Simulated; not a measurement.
# Simulated STM of Pt(110)-(2x1)-Fe surface alloy, part 3 of 3

Aim: Tersoff-Hamann images and vacuum spectra of Pt(110)-(2x1)-Fe surface alloy.

Plane-wave DFT, LDA, built-in PAW (the session's first sound run).

So far, work function, upper face (eV): step 2 (relaxing the slab) 5.00.

## Step 3: Band densities for the images (continued)

Level of this step: plane-wave DFT, LDA, built-in PAW; Tersoff-Hamann images.

Band density in the cb plane at fractional x = 0.000, with atoms of Pt and Fe within 0.2 Å of it.

Ten steps, logarithmic in the rise over the least value, from '0' (0.00 Å⁻³) to '9' (0.31 Å⁻³), each cell a mean:
```
00002367898733688886147767642100000000000000
00001246787522467763124554432100000000000000
00001223454311234431002332221000000000000000
00000122222100012210001111111000000000000000
00001234555310134431012222110000000000000000
00001246888631357753114553210000000000000000
00001357899741467765226985310000000000000000
00001357899741467775227996311000000000000000
00001357898731367764125774210000000000000000
00001235676421246642113433210000000000000000
00001122333100112221011221110000000000000000
00001122233200123321001222211000000000000000
00001235676421356642013443321100000000000000
00001357888632577775135665542100000000000000
00012468899843798996258777753100000000000000
```
Columns run along c (16.0 Å, from fractional 0.23 to 0.93 of the cell), rows up along b (5.5 Å). Atoms in or near the plane, at fractional coordinates: Pt at (0.37, 0.00), Pt at (0.37, 0.50), Pt at (0.49, 0.00), Pt at (0.49, 0.50), Pt at (0.60, 0.00), Fe at (0.60, 0.50).

Band density in the cb plane at fractional x = 0.000, with atoms of Pt and Fe within 0.2 Å of it.

Ten steps, logarithmic in the rise over the least value, from '0' (0.0 Å⁻³) to '9' (1.5 Å⁻³), each cell a mean:
```
00000246777621477764136776531000000000000000
00000135666521356653125666421000000000000000
00000123344210134331013443210000000000000000
00000112222100011110001222110000000000000000
00000123444310123331111222110000000000000000
00001246777531356653224653210000000000000000
00001357888741467765336986310000000000000000
00001357889741467775337996310000000000000000
00001257778631367764225774210000000000000000
00001234565420245542112332110000000000000000
00000122232100012211001121110000000000000000
00000112222100122211002233210000000000000000
00000124555410245542024555321000000000000000
00000136777521467763136776531000000000000000
00000246787622577764147876531000000000000000
```
Columns run along c (16.0 Å, from fractional 0.23 to 0.93 of the cell), rows up along b (5.5 Å). Atoms in or near the plane, at fractional coordinates: Pt at (0.37, 0.00), Pt at (0.37, 0.50), Pt at (0.49, 0.00), Pt at (0.49, 0.50), Pt at (0.60, 0.00), Fe at (0.60, 0.50).

By hand: a state at energy E under a flat barrier decays with κ = 0.512 √(barrier in eV) Å⁻¹. For the window at +0.3 V the mean barrier is 4.96 − (+0.15) = 4.81 eV, so κ = 1.12 Å⁻¹ for states at the zone centre; the fit gives 1.16 Å⁻¹. It is larger, as for states with momentum along the surface, which decay faster.

Over the biases and setpoints the corrugation runs from 0.22 to 1.1 Å.

## Step 4: A changed input

A run with a changed input: it repeats the earlier run that gave the images with kpoints.mp_grid.grid from [16, 12, 1] to [4, 3, 1]; its output block differs too.

input.yaml

```yaml
crystal:
  lattice:
    - [3.92, 0.0, 0.0]
    - [0.0, 5.5437171645, 0.0]
    - [0.0, 0.0, 22.8437171645]
  atoms:
    - { symbol: Pt, position: [0.0, 0.0, 0.3720935581] }
    - { symbol: Pt, position: [0.0, 0.5, 0.3720935581] }
    - { symbol: Pt, position: [0.5, 0.25, 0.4327636006] }
    - { symbol: Pt, position: [0.5, 0.75, 0.4327636006] }
    - { symbol: Pt, position: [0.0, 0.0, 0.4884225] }
    - { symbol: Pt, position: [0.0, 0.5, 0.4916984573] }
    - { symbol: Pt, position: [0.5, 0.2575426294, 0.558712971] }
    - { symbol: Pt, position: [0.5, 0.7424573706, 0.558712971] }
    - { symbol: Pt, position: [0.0, 0.0, 0.602637163] }
    - { symbol: Fe, position: [0.0, 0.5, 0.5993079745], spin: 3.0 }
magnetization:
  spin_polarized: true
kpoints:
  mp_grid: { grid: [4, 3, 1] }
hamiltonian:
  xc: lda
scf:
  occupations: { method: fermi_dirac, width: 0.05 }
  convergence: { dr2_threshold: 1.0e-09 }
  n_extra_bands: 22
efield:
  axis: 3
  dipole_correction: true
  ramp_position: 0.97
  ramp_width: 0.06
output:
  band_densities: [{ e_range: [-1.0, 0] }, { e_range: [0, 1.0] }]
  write_potential: true
  write_density: true
  volumetric_format: npy
```

Run with:

```sh
$ dft run input.yaml --threads 4 --pin off --max-ram 6144MiB --backend cpu --events-out ev --progress --plain --runs-dir out
```

Numbers of over 12 decimals in the logs are rounded to 6 here.

Log:

```text
[...]
Crystal: 10 atoms, lattice volume = 496.425 Å³
Basis set: ecut = 420 eV, 9743 PW (Γ)
Bands: 111, of which v1, the nominal top of the filled ones, is band 89 counted from 1 (88 counted from 0)
Symmetry: 4 space group operations
k-points: 6 of 12
[...]
Starting moments: Σ|m| = 3 μB on 1 of 10 sites
[...]
SCF iter   1: F=—  HF=-114622.122698 eV  |F-HF|=—  |Δ(HF+E_count)|=         —  Δρ=2.95e-2 (↑2.73e-2 ↓2.95e-2)  dr2=1.71e1  dr2_m=3.57e-1  M=3.696 μB ∫|m|=4.036 μB  β_m=1.00  ethr=3.10e-3  p=-0.000 e·Å  D=-1.87e-6 V/Å  ΔV_dip=0.00 eV  dr2_dipole=1.59e-1  V_vac-E_F(+/−)=5.05/5.05 eV  ⟨swp⟩=7.9  Hψ=5883  notcnv=0  defer=16
[...]
SCF iter  20: F=-114618.651420 eV  HF=-114618.651420 eV  |F-HF|=2.33e-10  |Δ(HF+E_count)|=   3.03e-8  Δρ=6.37e-8 (↑4.55e-8 ↓6.37e-8)  dr2=6.47e-11  dr2_m=5.23e-12  M=4.328 μB ∫|m|=4.514 μB  ethr=1.00e-12  p=0.067 e·Å  D=2.44e-2 V/Å  ΔV_dip=-0.56 eV  dr2_dipole=5.97e-13  V_vac-E_F(+/−)=4.98/5.54 eV  ⟨swp⟩=3.2  Hψ=3494  notcnv=0
SCF 1 converged in 20 iterations: F = -114618.651420 eV  dr2 = 6.47e-11
[...]
SCF converged after 20 iterations
Magnetization: 4.3279 μB (91.1639 up, 86.8361 down)
Absolute magnetization: 4.5170 μB (∫|ρ↑−ρ↓|, with the PAW one-centre terms)
[...]
Per-site moments (μB) at R_I (Å): [(0.031385, 1.096171), (0.011617, 1.127041), (0.011052, 1.120528), (0.011052, 1.120528), (0.017638, 1.076249), (0.195331, 1.014008), (0.233978, 1.052336), (0.233978, 1.052336), (0.221849, 1.076249), (3.149582, 1.014008)]
Free energy (F): -114618.651420 eV
[...]
Internal energy: -114618.537611 eV  (E = F + TS)
E sigma→0 (E₀):  -114618.594515 eV
Entropy (-TS):   -0.113809 eV (-11.381 meV/atom)
Fermi energy:    3.025374 eV
Dipole field:    D = 0.024422 V/Å  (p = 0.067001 e·Å, saw-weighted, corrected)
Work function:   Φ+ = 4.9786 eV   Φ− = 5.5365 eV
[...]
--- Band table (eV; the first three rows and the last of 12) ---
  k-point 0 ↑: bands = [... 85 lower, 2.6113, 2.7858, 2.8991, 2.9117, 3.0172, 3.0645, 3.3727, 3.5383, ... 18 higher]
  k-point 1 ↑: bands = [... 85 lower, 2.3288, 2.3399, 2.5503, 2.6557, 2.7818, 2.7863, 3.0690, 3.1721, ... 18 higher]
  k-point 2 ↑: bands = [... 85 lower, 2.5547, 2.5667, 2.6692, 2.9429, 3.0121, 3.1103, 3.2617, 3.2698, ... 18 higher]
  k-point 5 ↓: bands = [... 85 lower, 2.5590, 2.9091, 2.9114, 2.9286, 3.3906, 3.6497, 3.6562, 3.8173, ... 18 higher]
--- Band densities, each state counted as filled ---
  window                                       electrons  max residual (eV)  cut levels
  e_range: [-1, 0]                   8.166667 + 7.166667             2.6e-6           0
  e_range: [0, 1]                    3.583333 + 6.916667             6.3e-5           0
```

Elapsed: 48 s, on 4 threads of Arm Neoverse V1, shared host; peak memory 1.6 GiB.

```
                                                   quantity  this run  earlier run  difference
                             work function, upper face (eV)     4.979        4.961       0.018
                             work function, lower face (eV)     5.537        5.558      -0.022
                              dipole along the normal (e·Å)   0.06700      0.07171     -0.0047
                                          total moment (μB)     4.328        4.655       -0.33
                               decay constant at -1 V (Å⁻¹)     1.245        1.247     -0.0025
               corrugation at -1 V, setpoint from 2.5 Å (Å)    0.6853       0.7060      -0.021
corrugation at -1 V, setpoint from 2.5 Å, polarised tip (Å)    0.7099       0.7332      -0.023
                               decay constant at +1 V (Å⁻¹)     1.150        1.150      5.7e-5
               corrugation at +1 V, setpoint from 2.5 Å (Å)    0.7204       0.7333      -0.013
```

What moves beyond 0.01 in its unit (for the dipole 0.5 % and 5e-5 e·Å, for corrugations under 0.1 Å a tenth of their size): total moment (-0.327 μB), dipole along the normal (-0.00471 e·Å), corrugation at -1 V, setpoint from 2.5 Å, polarised tip (-0.0233 Å), work function, lower face (-0.0216 eV) and corrugation at -1 V, setpoint from 2.5 Å (-0.0207 Å), among others.

The change shows in the results, which are not taken further.

## Step 5: A changed input

An input spoilt on purpose, to show how the run answers: it repeats the earlier run that gave the images with efield.amplitude to 0 and efield.dipole_correction from true to false, and scf.max_iter set to 100; its output block differs too.

Edit input.yaml of step 4 so:

```diff
@@ -19,3 +19,3 @@
 kpoints:
-  mp_grid: { grid: [4, 3, 1] }
+  mp_grid: { grid: [16, 12, 1] }
 hamiltonian:
@@ -26,7 +26,9 @@
   n_extra_bands: 22
+  max_iter: 100
 efield:
   axis: 3
-  dipole_correction: true
+  dipole_correction: false
   ramp_position: 0.97
   ramp_width: 0.06
+  amplitude: 0
 output:
```

Log:

```text
Error: invalid value for `efield.amplitude`: is zero with dipole_correction: false — the section would apply nothing; set a non-zero amplitude, enable dipole_correction, or remove the block
```

Wall time 0.02 s (4 threads); peak memory 0.031 GiB.

The program refused the input before any cycle.

The program's message: “Error: invalid value for `efield.amplitude`: is zero with dipole_correction: false — the section would apply nothing; set a non-zero amplitude, enable dipole_correction, or remove the block”

The fault put into the input: a field block that applies nothing.

## Step 6: What came out

| Item | Value |
| --- | --- |
| work function | 4.96 eV |
| filled states, sample bias -0.3 V, setpoint the mean density at 2.5 Å | corrugation 0.90 Å, highest over Pt |
| filled states, sample bias -0.3 V, setpoint the mean density at 4 Å | corrugation 0.41 Å, highest over Pt |
| filled states, sample bias -1 V, setpoint the mean density at 2.5 Å | corrugation 0.71 Å, highest over Pt |
| filled states, sample bias -1 V, setpoint the mean density at 4 Å | corrugation 0.34 Å, highest over Pt |
| filled states, sample bias -2 V, setpoint the mean density at 2.5 Å | corrugation 0.64 Å, highest over Pt |
| filled states, sample bias -2 V, setpoint the mean density at 4 Å | corrugation 0.32 Å, highest over Pt |
| empty states, sample bias +0.3 V, setpoint the mean density at 2.5 Å | corrugation 1.1 Å, highest over Pt |
| empty states, sample bias +0.3 V, setpoint the mean density at 4 Å | corrugation 0.50 Å, highest over Pt |
| empty states, sample bias +1 V, setpoint the mean density at 2.5 Å | corrugation 0.73 Å, highest over Pt |
| empty states, sample bias +1 V, setpoint the mean density at 4 Å | corrugation 0.30 Å, highest over Pt |
| empty states, sample bias +2 V, setpoint the mean density at 2.5 Å | corrugation 0.64 Å, highest over Pt |
| empty states, sample bias +2 V, setpoint the mean density at 4 Å | corrugation 0.22 Å, highest over Pt |

**Reading.** The bright spots lie over Pt in the filled states and over Pt in the empty states, with corrugations from 0.22 to 1.1 Å. Between 3 and 5 Å the density falls as exp(−2κz) with κ from 1.04 to 1.30 Å⁻¹, so the current drops by a factor of 8.0 to 13 per ångström. A spin-polarised tip changes the corrugation; over all biases run the largest change is from 1.1 to 1.0 Å. The Tersoff-Hamann model takes an s-wave tip and leaves out forces between tip and sample. Images nearer than 3 Å are at the edge of what it can describe. The in-plane cell was held at the value typed in, not relaxed. The magnetic order is the one reached from the typed start; other orders were not compared. Spin-orbit coupling is left out, which matters for the bands of elements this heavy.

[Logs are printed without paths, hosts, clocks, repeated set-up lines and the standing remarks that a program may print on its own settings, such as how far it seeks lower states.]

[Hosts, paths, dates, database ids (printed as entryN), source tags and the programs' standing remarks are cut or masked in the printed files.]
